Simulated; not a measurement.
**Phonons of VGa2 in the AlB2 type**

Question: is the lattice of VGa2 in the AlB2 type stable, and if so, what are its coupling constant and resistivity?

Method: DFT PBEsol, scalar-relativistic, plane waves, PAW; PAW set soft_1.

The structure was built from a prototype and need not be the compound's stable phase.

## 1. The structure

It takes space group P6/mmm (No. 191, hexagonal). Conventional cell: a = 3.877 Å, b = 3.877 Å, c = 4.070 Å, α = 90.00°, β = 90.00°, γ = 120.00°. Nearest to V lie 12 Ga at 3.03 Å. Ga has 3 Ga at 2.24 Å and 6 V at 3.03 Å nearest. Farther neighbours are not listed.

As a file:

```cif
data_structure
_symmetry_space_group_name_H-M 'P 1'
_symmetry_Int_Tables_number 1
_cell_length_a 3.8765
_cell_length_b 3.8765
_cell_length_c 4.0703
_cell_angle_alpha 90.000
_cell_angle_beta 90.000
_cell_angle_gamma 120.000
_cell_volume 52.97
loop_
_atom_site_label
_atom_site_type_symbol
_atom_site_fract_x
_atom_site_fract_y
_atom_site_fract_z
_atom_site_occupancy
V1 V 0.00000 0.00000 0.00000 1
Ga2 Ga 0.33333 0.66667 0.50000 1
Ga3 Ga 0.66667 0.33333 0.50000 1
```

## 2. Relaxing cell and atoms

Lattice constant and positions set the bands and the force constants, so the cell is relaxed first.

File input.yaml:

```yaml
crystal:
  lattice:
    - [3.87652, 0.0, 0.0]
    - [-1.93826, 3.35716, 0.0]
    - [0.0, 0.0, 4.07034]
  atoms:
    - { symbol: V, position: [0.0, 0.0, 0.0] }
    - { symbol: Ga, position: [0.33333333, 0.66666667, 0.5] }
    - { symbol: Ga, position: [0.66666667, 0.33333333, 0.5] }
kpoints:
  mp_grid: { grid: [9, 9, 8] }
hamiltonian:
  xc: pbesol
  pseudopotentials: { kind: paw, paw: { folder: soft_1 }, xc_functional: pbe }
scf:
  occupations: { method: gaussian, width: 0.1 }
output:
  forces: true
  stress: true
  eigenvalues: true
relax:
  adjacent_minimum: "off"
  f_tol: 0.005
  max_steps: 80
  cell: { stress_tol: 0.05 }
```

Run with:

```sh
$ dft run input.yaml --threads 4 --pin off --max-ram 12288MiB --backend cpu --events-out ev --progress --plain --runs-dir out
```

Numbers of over 12 decimals in the logs are rounded to 6 here.

The log of the run:

```text
Engine: dft, x86_64-unknown-linux-gnu
Pseudopotentials: kind: paw
Pseudopotential: V, paw, valence charge 13, recommended cutoff 420 eV (normal), soft_1/V.paw
Pseudopotential: Ga, paw, valence charge 13, recommended cutoff 420 eV (normal), soft_1/Ga.paw
Functional definition: PBEsol
  exchange = pbesol_x
  correlation = pbesol_c
Crystal: 3 atoms, lattice volume = 52.972 Å³
Basis set: ecut = 420 eV, 1033 PW (Γ), exchange–correlation on 54×54×60 points (8 copies of the dense FFT grid, shifted against one another)
Bands: 24, of which v1, the nominal top of the filled ones, is band 20 counted from 1 (19 counted from 0)
Symmetry: 24 space group operations
Space group: P6/mmm (ITA 191), of the structure as read, at distance tolerance 3.8e-5 Å
k-points: 60 of 648
Non-local potential: V, projectors of the file, l = 0: 3, l = 1: 2, l = 2: 3, l = 3: 1
Non-local potential: Ga, projectors of the file, l = 0: 2, l = 1: 2, l = 2: 3, l = 3: 1
PAW form: soft (Blöchl's): semilocal exchange-correlation on the pseudo side does not see the compensation charge
PAW frozen core: V, regenerated for the run's functional, and the local potential with it (the file was generated under x = pbe(κ = 0.804, μ = 0.219515), c = pbe(β = 0.066725))
PAW frozen core: Ga, regenerated for the run's functional, and the local potential with it (the file was generated under x = pbe(κ = 0.804, μ = 0.219515), c = pbe(β = 0.066725))
PAW one-centre angular grid: V, 590 points (default); XC on 64 Gauss nodes
PAW one-centre angular grid: Ga, 590 points (default); XC on 64 Gauss nodes
Initial density: superposition of atomic densities (chi_scale 0.1, normalization cell, long waves kept (reshape's long-wave potential 0.00 eV rms))
Initial wavefunctions: pseudopotential atomic-orbital guess
Functional: x = pbesol(κ = 0.804, μ = 0.123457), c = pbesol(β = 0.046)
SCF iter   1: F=—  HF=-10369.885020 eV  |F-HF|=—  |Δ(HF+E_count)|=         —  Δρ=3.60e-2  dr2=5.96e-1  ethr=3.10e-3  ⟨swp⟩=4.3  Hψ=5194  notcnv=0
preconditioner: auto → Kerker (q_TF=auto, 2.593 Å⁻¹)  [metal: Δε(μ)=0.008 eV  Ē_g=11.444 eV  σ=0.100 eV  W_gap=0.04  n_scr=20 (ndim 8)  ℏωp=28.4 eV  f_vac=0.000  D(μ)=3.68/eV (n_scr^D=28)]
SCF iter   2: F=—  HF=-10369.781073 eV  |F-HF|=—  |Δ(HF+E_count)|=   1.04e-1  Δρ=2.23e-2  dr2=1.06e-1  ethr=1.53e-3  ⟨swp⟩=2.0  Hψ=3120  notcnv=0
SCF iter   3: F=—  HF=-10369.797215 eV  |F-HF|=—  |Δ(HF+E_count)|=   1.61e-2  Δρ=1.11e-2  dr2=3.61e-2  ethr=2.71e-4  ⟨swp⟩=2.0  Hψ=2040  notcnv=0
SCF iter   4: F=—  HF=-10369.804271 eV  |F-HF|=—  |Δ(HF+E_count)|=   7.06e-3  Δρ=2.62e-3  dr2=2.88e-3  ethr=9.25e-5  ⟨swp⟩=2.0  Hψ=2634  notcnv=0
SCF iter   5: F=—  HF=-10369.804215 eV  |F-HF|=—  |Δ(HF+E_count)|=   5.62e-5  Δρ=5.20e-4  dr2=1.91e-4  ethr=7.39e-6  ⟨swp⟩=1.1  Hψ=1445  notcnv=0
SCF iter   6: F=—  HF=-10369.804196 eV  |F-HF|=—  |Δ(HF+E_count)|=   1.92e-5  Δρ=2.42e-4  dr2=1.87e-5  ethr=4.91e-7  ⟨swp⟩=2.7  Hψ=2472  notcnv=0
SCF iter   7: F=—  HF=-10369.804188 eV  |F-HF|=—  |Δ(HF+E_count)|=   7.58e-6  Δρ=8.06e-5  dr2=3.84e-6  ethr=4.80e-8  ⟨swp⟩=2.0  Hψ=2390  notcnv=0
SCF iter   8: F=—  HF=-10369.804187 eV  |F-HF|=—  |Δ(HF+E_count)|=   8.72e-7  Δρ=3.50e-5  dr2=9.35e-7  ethr=9.85e-9  ⟨swp⟩=2.4  Hψ=2065  notcnv=0
SCF iter   9: F=-10369.804187 eV  HF=-10369.804187 eV  |F-HF|=2.24e-8  |Δ(HF+E_count)|=   1.52e-7  Δρ=8.38e-6  dr2=4.80e-8  ethr=2.56e-10  ⟨swp⟩=3.0  Hψ=5359  notcnv=0
the search or the solves at the SCF's close seem to have found levels that the self-consistency loop had missed (the run counts 1). By its estimate they hold under 1e-12 electrons; where the run keeps them, the occupations were computed again with them
SCF 1 converged in 9 iterations: F = -10369.804187 eV  dr2 = 4.80e-8
  greatest PAW one-centre occupation: 0.999 electrons in one spin orbital (limit 2), on the V atom at site 0 (counted from 0), in its partial waves of l = 0
relax step   1: F+E_penalty+E_count = -10369.80418730 eV  Δ(F+E_penalty+E_count) = +0.000e0 eV  max|allowed force component| = 3.701e-17 eV/Å  Δτ_max = 0.0000 Å  P = -5.428 GPa  Ω = 52.972 Å³  (9 SCF iters, dr2 threshold 1.00e-7 eV, accepted)
Crystal: 3 atoms, lattice volume = 51.091 Å³
Initial density: handed on by an earlier stage of this run
Initial wavefunctions: those handed on with the density
iter 1 solved again at ethr=7.02e-5 eV; its pass at ethr=3.10e-3 eV (dr2=2.74e-2 eV) is discarded
SCF iter   1: F=—  HF=-10370.241169 eV  |F-HF|=—  |Δ(HF+E_count)|=         —  Δρ=6.25e-3  dr2=2.77e-2  ethr=7.02e-5  ⟨swp⟩=1.9  Hψ=8006  notcnv=0
preconditioner: auto → Kerker (q_TF=auto, 2.608 Å⁻¹)  [metal: Δε(μ)=0.013 eV  Ē_g=12.460 eV  σ=0.100 eV  W_gap=0.07  n_scr=20 (ndim 8)  ℏωp=28.9 eV  f_vac=0.000  D(μ)=2.70/eV (n_scr^D=20)]
SCF iter   2: F=—  HF=-10370.238500 eV  |F-HF|=—  |Δ(HF+E_count)|=   2.67e-3  Δρ=3.57e-3  dr2=1.00e-2  ethr=7.02e-5  ⟨swp⟩=1.0  Hψ=1440  notcnv=0
SCF iter   3: F=—  HF=-10370.237379 eV  |F-HF|=—  |Δ(HF+E_count)|=   1.12e-3  Δρ=1.41e-3  dr2=1.29e-3  ethr=2.56e-5  ⟨swp⟩=2.0  Hψ=2204  notcnv=0
SCF iter   4: F=—  HF=-10370.236644 eV  |F-HF|=—  |Δ(HF+E_count)|=   7.34e-4  Δρ=4.11e-4  dr2=8.88e-5  ethr=3.30e-6  ⟨swp⟩=2.0  Hψ=2323  notcnv=0
SCF iter   5: F=—  HF=-10370.236639 eV  |F-HF|=—  |Δ(HF+E_count)|=   5.66e-6  Δρ=1.56e-4  dr2=6.63e-6  ethr=2.28e-7  ⟨swp⟩=2.0  Hψ=2407  notcnv=0
SCF iter   6: F=—  HF=-10370.236638 eV  |F-HF|=—  |Δ(HF+E_count)|=   1.03e-6  Δρ=5.63e-5  dr2=7.04e-7  ethr=1.70e-8  ⟨swp⟩=2.0  Hψ=2388  notcnv=0
SCF iter   7: F=-10370.236637 eV  HF=-10370.236637 eV  |F-HF|=1.05e-7  |Δ(HF+E_count)|=   1.46e-7  Δρ=1.51e-5  dr2=9.15e-8  ethr=7.69e-10  ⟨swp⟩=5.9  Hψ=6800  notcnv=0
SCF 2 converged in 7 iterations: F = -10370.236637 eV  dr2 = 9.15e-8
relax step   2: F+E_penalty+E_count = -10370.23663727 eV  Δ(F+E_penalty+E_count) = -4.324e-1 eV  max|allowed force component| = 3.855e-17 eV/Å  Δτ_max = 0.0000 Å  P = -5.658 GPa  Ω = 51.091 Å³  energy of the carried Pulay correction = +5.001e-4 eV  (7 SCF iters, dr2 threshold 3.00e-7 eV, accepted)
Crystal: 3 atoms, lattice volume = 48.958 Å³
Basis set: ecut = 420 eV, 961 PW (Γ), exchange–correlation on 54×54×60 points (8 copies of the dense FFT grid, shifted against one another)
iter 1 solved again at ethr=9.84e-5 eV; its pass at ethr=3.10e-3 eV (dr2=3.84e-2 eV) is discarded
SCF iter   1: F=—  HF=-10370.622779 eV  |F-HF|=—  |Δ(HF+E_count)|=         —  Δρ=6.99e-3  dr2=3.84e-2  ethr=9.84e-5  ⟨swp⟩=1.3  Hψ=9650  notcnv=0
preconditioner: auto → Kerker (q_TF=auto, 2.627 Å⁻¹)  [metal: Δε(μ)=0.021 eV  Ē_g=12.618 eV  σ=0.100 eV  W_gap=0.12  n_scr=20 (ndim 8)  ℏωp=29.5 eV  f_vac=0.000  D(μ)=2.78/eV (n_scr^D=26)]
[...]
relax step   6: F+E_penalty+E_count = -10371.36817705 eV  Δ(F+E_penalty+E_count) = -1.746e-1 eV  max|allowed force component| = 1.388e-17 eV/Å  Δτ_max = 0.0000 Å  P = +0.576 GPa  Ω = 43.287 Å³  energy of the carried Pulay correction = +2.770e-3 eV  (6 SCF iters, dr2 threshold 3.00e-7 eV, accepted)
relax step   7: F+E_penalty+E_count = -10371.65229730 eV  Δ(F+E_penalty+E_count) = -2.841e-1 eV  max|allowed force component| = 8.095e-18 eV/Å  Δτ_max = 0.0000 Å  P = -0.114 GPa  Ω = 42.592 Å³  energy of the carried Pulay correction = +3.004e-3 eV  (7 SCF iters, dr2 threshold 3.00e-7 eV, accepted)
relax step   8: F+E_penalty+E_count = -10371.85322906 eV  Δ(F+E_penalty+E_count) = -2.009e-1 eV  max|allowed force component| = 3.855e-18 eV/Å  Δτ_max = 0.0000 Å  P = +3.337 GPa  Ω = 41.275 Å³  energy of the carried Pulay correction = +3.436e-3 eV  (6 SCF iters, dr2 threshold 3.00e-7 eV, accepted)
relax step   9: F+E_penalty+E_count = -10371.87277921 eV  Δ(F+E_penalty+E_count) = -1.955e-2 eV  max|allowed force component| = 9.252e-18 eV/Å  Δτ_max = 0.0000 Å  P = +0.122 GPa  Ω = 42.264 Å³  energy of the carried Pulay correction = +3.141e-3 eV  (6 SCF iters, dr2 threshold 3.00e-7 eV, accepted)
relax step  10: F+E_penalty+E_count = -10371.88573485 eV  Δ(F+E_penalty+E_count) = -1.296e-2 eV  max|allowed force component| = 9.252e-18 eV/Å  Δτ_max = 0.0000 Å  P = -0.104 GPa  Ω = 42.226 Å³  energy of the carried Pulay correction = +3.147e-3 eV  (6 SCF iters, dr2 threshold 3.00e-7 eV, accepted)
relax step  11: F+E_penalty+E_count = -10371.88581502 eV  Δ(F+E_penalty+E_count) = -8.018e-5 eV  max|allowed force component| = 4.626e-18 eV/Å  Δτ_max = 0.0000 Å  P = +0.015 GPa  Ω = 42.187 Å³  energy of the carried Pulay correction = +3.159e-3 eV  (6 SCF iters, dr2 threshold 1.13e-7 eV, accepted)
relax step  12: F+E_penalty+E_count = -10371.89121050 eV  Δ(F+E_penalty+E_count) = -5.395e-3 eV  max|allowed force component| = 4.626e-18 eV/Å  Δτ_max = 0.0000 Å  P = +0.330 GPa  Ω = 42.187 Å³  stress off target by 4.91e-1 GPa  SCF on the basis re-selected at this cell (its energy is not comparable with the rows above)  (7 SCF iters)
relax step  13: F+E_penalty+E_count = -10371.89140582 eV  Δ(F+E_penalty+E_count) = -1.953e-4 eV  max|allowed force component| = 1.272e-17 eV/Å  Δτ_max = 0.0000 Å  P = +0.023 GPa  Ω = 42.291 Å³  energy of the carried Pulay correction = -5.401e-5 eV  (6 SCF iters, dr2 threshold 3.00e-7 eV, accepted)
iter 1 solved again at ethr=3.45e-9 eV; its pass at ethr=3.10e-3 eV (dr2=1.35e-6 eV) is discarded
SCF iter   1: F=—  HF=-10371.891462 eV  |F-HF|=—  |Δ(HF+E_count)|=         —  Δρ=2.99e-4  dr2=7.79e-7  ethr=3.45e-9  ⟨swp⟩=3.1  Hψ=9819  notcnv=0
preconditioner: auto → none  [metal: Δε(μ)=0.017 eV  Ē_g=13.161 eV  σ=0.100 eV  W_gap=0.10  n_scr=8 (ndim 8)  ℏωp=31.8 eV  f_vac=0.000  D(μ)=1.74/eV (n_scr^D=8)]
SCF iter   2: F=—  HF=-10371.891464 eV  |F-HF|=—  |Δ(HF+E_count)|=   1.64e-6  Δρ=1.50e-4  dr2=1.96e-7  ethr=2.00e-9  ⟨swp⟩=1.0  Hψ=1440  notcnv=0
SCF iter   3: F=—  HF=-10371.891463 eV  |F-HF|=—  |Δ(HF+E_count)|=   5.81e-7  Δρ=2.98e-6  dr2=2.73e-9  ethr=5.03e-10  ⟨swp⟩=1.0  Hψ=1440  notcnv=0
iter 4 did not close the SCF: its close was put off for the readings that it lacked (scf_convergence_deferred on its scf_iter line)
SCF iter   4: F=-10371.891463 eV  HF=-10371.891463 eV  |F-HF|=9.09e-12  |Δ(HF+E_count)|=   2.13e-9  Δρ=1.95e-7  dr2=1.12e-11  ethr=6.99e-12  ⟨swp⟩=2.0  Hψ=2341  notcnv=0
iter 5 did not close the SCF: its close was put off for the readings that it lacked (scf_convergence_deferred on its scf_iter line)
SCF iter   5: F=-10371.891463 eV  HF=-10371.891463 eV  |F-HF|=1.82e-12  |Δ(HF+E_count)|=  3.64e-12  Δρ=6.97e-8  dr2=1.01e-12  ethr=1.00e-12  ⟨swp⟩=1.0  Hψ=1440  notcnv=0
iter 6 did not close the SCF: its close was put off for the readings that it lacked (scf_convergence_deferred on its scf_iter line)
SCF iter   6: F=-10371.891463 eV  HF=-10371.891463 eV  |F-HF|=0.00e0  |Δ(HF+E_count)|=  1.82e-12  Δρ=1.95e-8  dr2=7.17e-14  ethr=1.00e-12  ⟨swp⟩=1.0  Hψ=1440  notcnv=0
iter 7 did not close the SCF: its close was put off for the readings that it lacked (scf_convergence_deferred on its scf_iter line)
SCF iter   7: F=-10371.891463 eV  HF=-10371.891463 eV  |F-HF|=0.00e0  |Δ(HF+E_count)|=    0.00e0  Δρ=4.37e-9  dr2=3.06e-15  ethr=1.00e-12  ⟨swp⟩=1.0  Hψ=1440  notcnv=0
SCF iter   8: F=-10371.891463 eV  HF=-10371.891463 eV  |F-HF|=0.00e0  |Δ(HF+E_count)|=  1.82e-12  Δρ=7.98e-10  dr2=1.11e-16  ethr=1.00e-12  ⟨swp⟩=2.0  Hψ=4197  notcnv=0
SCF 14 converged in 8 iterations: F = -10371.891463 eV  dr2 = 1.11e-16
relax step  14: F+E_penalty+E_count = -10371.89146315 eV  Δ(F+E_penalty+E_count) = -5.733e-5 eV  max|allowed force component| = 1.041e-17 eV/Å  Δτ_max = 0.0000 Å  P = +0.023 GPa  Ω = 42.291 Å³  stress off target by 4.52e-2 GPa  SCF on the basis re-selected at this cell (its energy is not comparable with the rows above)  (8 SCF iters)
basis re-selected at this cell: Δ(F+E_penalty+E_count) = -5.733e-5 eV, ΔP = -0.001 GPa vs the last step (what re-selecting the basis moved, of the pressure what is left beyond the Pulay correction that the steps carried, after the strain that the cell walked since its last selection, with what the two solves' SCF thresholds leave and, on support functions, any second-order correction that the steps lacked; it is no m [...]
SCF converged after 8 iterations
Free energy (F): -10371.891463 eV
Harris-Foulkes:  -10371.891463 eV  (|F-HF|=0.00e0)
Internal energy: -10371.882769 eV  (E = F + TS)
E sigma→0 (E₀):  -10371.887116 eV
Entropy (-TS):   -0.008694 eV (-2.898 meV/atom)
Fermi energy:    14.586968 eV
--- Per-component energies (eV) ---
  E_band       = -126.217669
  E_kinetic    = 523.741596
  E_local      = -3125.610396  (includes V_loc(G=0)·N_el)
  E_nonlocal   = -100.072223
  E_hartree    = 1931.327386
  E_xc         = -242.473268
  E_vxc        = -260.605265  (∫ρ·V_xc dr)
  E_paw        = -5003.193712  (= ΣΔE_a)
  E_vpaw       = -1026.326782  (= ΣTr[D̂ρ^β])
  E_aug_tail   = 0.000628  (compensation charges beyond the density's cutoff)
  E_ewald      = -4357.478420
  E_core_change = 1.875638  (= ΣΔE_core)
  E_smearing   = -0.008694  (= −TS)
  E_closure    = -0.000000  (closes the sum)
  Σ components = -10371.891463   (vs F -10371.891463, Δ=0.00e0)
--- Forces (eV/Å), atoms counted from 1 ---
  atom   1  V     -0.00000000    -0.00000000     0.00000000
  atom   2  Ga     0.00000000    -0.00000000     0.00000000
  atom   3  Ga     0.00000000     0.00000000    -0.00000000
  max |Σ_I F_I| component: 3.37e-29 eV/Å
--- Stress (GPa, compression-positive) ---
        0.045190       0.000000      -0.000000
        0.000000       0.045190      -0.000000
       -0.000000      -0.000000      -0.022059
  P = ⅓ Tr σ = 0.0228 GPa (0.228 kbar)
--- Band table (eV; the first three rows and the last of 60) ---
  k-point 0: bands = [... 16 lower, 11.0361, 12.5755, 12.8722, 15.6304, 15.6304, 16.3019, 16.3019, 18.0495]
  k-point 1: bands = [... 16 lower, 11.3707, 12.8585, 13.2374, 14.7757, 14.7757, 17.3296, 17.3296, 18.0092]
  k-point 2: bands = [... 16 lower, 12.3158, 13.5510, 13.7301, 13.8423, 13.8423, 17.3598, 17.8032, 17.8032]
  k-point 59: bands = [... 16 lower, 11.5477, 11.5477, 12.8302, 15.0960, 15.8631, 15.8631, 15.9734, 15.9734]
--- Relaxed structure (12 steps of the walk, 12 accepted, 2 SCFs on fresh bases) ---
  F+E_penalty+E_count = -10371.89146315 eV   max|allowed force component| = 1.041e-17 eV/Å   (the final SCF, on the basis selected at the relaxed cell)
  cell:  # Å, volume = 42.2910 Å³
    - [4.320124, 0.0, 0.0]
    - [-2.160062, 3.741337, 0.0]
    - [0.0, 0.0, 2.616523]
  atoms:
    - { symbol: V, position: [0, 0, 0.0] }
    - { symbol: Ga, position: [0.333333, 0.666667, 0.5] }
    - { symbol: Ga, position: [0.666667, 0.333333, 0.5] }
```

Wall time 16 s (4 threads of AMD EPYC 7R43, shared host); peak memory 0.48 GiB; 57 s of CPU time.

This run has no spin polarisation, although V can carry a moment.

Step by step:

| step | energy less that of the first step (eV) | largest force component (eV/Å) | pressure (GPa) | volume (Å³) |
| --- | --- | --- | --- | --- |
| 1 | 0.0000 | 0.0000 | -5.43 | 52.97 |
| 2 | -0.4325 | 0.0000 | -5.66 | 51.09 |
| 3 | -0.8117 | 0.0000 | -4.82 | 48.96 |
| 4 | -1.1423 | 0.0000 | -4.15 | 47.11 |
| 5 | -1.3894 | 0.0000 | -1.77 | 44.99 |
| 6 | -1.5640 | 0.0000 | 0.58 | 43.29 |
| 7 | -1.8481 | 0.0000 | -0.11 | 42.59 |
| 8 | -2.0490 | 0.0000 | 3.34 | 41.27 |
| 9 | -2.0686 | 0.0000 | 0.12 | 42.26 |
| 10 | -2.0815 | 0.0000 | -0.10 | 42.23 |
| 11 | -2.0816 | 0.0000 | 0.01 | 42.19 |
| 12* | -2.0870 | 0.0000 | 0.33 | 42.19 |
| 13 | -2.0872 | 0.0000 | 0.02 | 42.29 |
| 14* | -2.0873 | 0.0000 | 0.02 | 42.29 |

Relaxation steps marked * repeat the geometry before them on a plane-wave basis chosen anew for their cell, so energy and pressure can jump there.

Forces are held to the 24 operations that the run works with; a distortion that breaks them can't arise in this run.

| cell as run | before | after | change |
| --- | --- | --- | --- |
| a (Å) | 3.877 | 4.320 | +11.4 % |
| b (Å) | 3.877 | 4.320 | +11.4 % |
| c (Å) | 4.070 | 2.617 | -35.7 % |
| volume (Å³/atom) | 17.66 | 14.10 | -20.2 % |

The relaxed structure:

```xyz
3
Lattice="4.3201 0.0000 0.0000 -2.1601 3.7413 0.0000 0.0000 0.0000 2.6165" Properties=species:S:1:pos:R:3 pbc="T T T"
V     0.0000    0.0000    0.0000
Ga    0.0000    2.4942    1.3083
Ga    2.1601    1.2471    1.3083
```

This step gave:

- pressure: 0.02277 GPa
- volume per atom: 14.10 Å³/atom
- metallic on mesh: yes
- gap on the k-mesh: 0 eV

The largest force is now zero by symmetry and the largest stress component 0.045 GPa.

## 3. Relaxing cell and atoms

The relaxation is repeated from the new cell as a check.

input.yaml, the sections that differ from step 2:

```yaml
crystal:
  lattice:
    - [4.3201237408, 0.0, 0.0]
    - [-2.1600618704, 3.741336907, 0.0]
    - [0.0, 0.0, 2.6165230429]
  atoms:
    - { symbol: V, position: [0.0, 0.0, 0.0] }
    - { symbol: Ga, position: [0.3333333333, 0.6666666667, 0.5] }
    - { symbol: Ga, position: [0.6666666667, 0.3333333333, 0.5] }
kpoints:
  mp_grid: { grid: [9, 9, 12] }
# hamiltonian, scf, output, relax: as in step 2
```

The log of the run:

```text
[the first part of the log is left out]
  E_paw        = -5003.167805  (= ΣΔE_a)
  E_vpaw       = -1026.279844  (= ΣTr[D̂ρ^β])
  E_aug_tail   = 0.000628  (compensation charges beyond the density's cutoff)
  E_ewald      = -4357.478420
  E_core_change = 1.875638  (= ΣΔE_core)
  E_smearing   = -0.010311  (= −TS)
  E_closure    = -0.000000  (closes the sum)
  Σ components = -10371.897611   (vs F -10371.897611, Δ=0.00e0)
[...]
--- Stress (GPa, compression-positive) ---
        0.002854       0.000000       0.000000
        0.000000       0.002854       0.000000
        0.000000       0.000000       0.035827
  P = ⅓ Tr σ = 0.0138 GPa (0.138 kbar)
--- Band table (eV; the first three rows and the last of 84) ---
[...]
--- Relaxed structure (1 steps of the walk, 1 accepted, 1 SCFs on fresh bases) ---
[...]
cell:  # Å, volume = 42.2910 Å³
    - [4.320124, 0.0, 0.0]
    - [-2.160062, 3.741337, 0.0]
    - [0.0, 0.0, 2.6165230429]
  atoms:
    - { symbol: V, position: [0.0, 0.0, 0.0] }
    - { symbol: Ga, position: [0.333333, 0.666667, 0.5] }
    - { symbol: Ga, position: [0.666667, 0.333333, 0.5] }
```

The job ended after 3 s (4 threads; peak memory 0.47 GiB; 11 s of CPU time).

Little changed from the start: no atom moved by 0.005 Å and no cell edge by 0.1 %.

Numbers from this step:

```yaml
pressure: 0.01385 GPa
```

The largest force is now zero by symmetry and the largest stress component 0.036 GPa.

[end of part 1 of 3]

[Logs are printed without paths, hosts, clocks, repeated set-up lines and the standing remarks that a program may print on its own settings, such as how far it seeks lower states.]

[Hosts, paths, dates, database ids (printed as entryN), source tags and the programs' standing remarks are cut or masked in the printed files.]
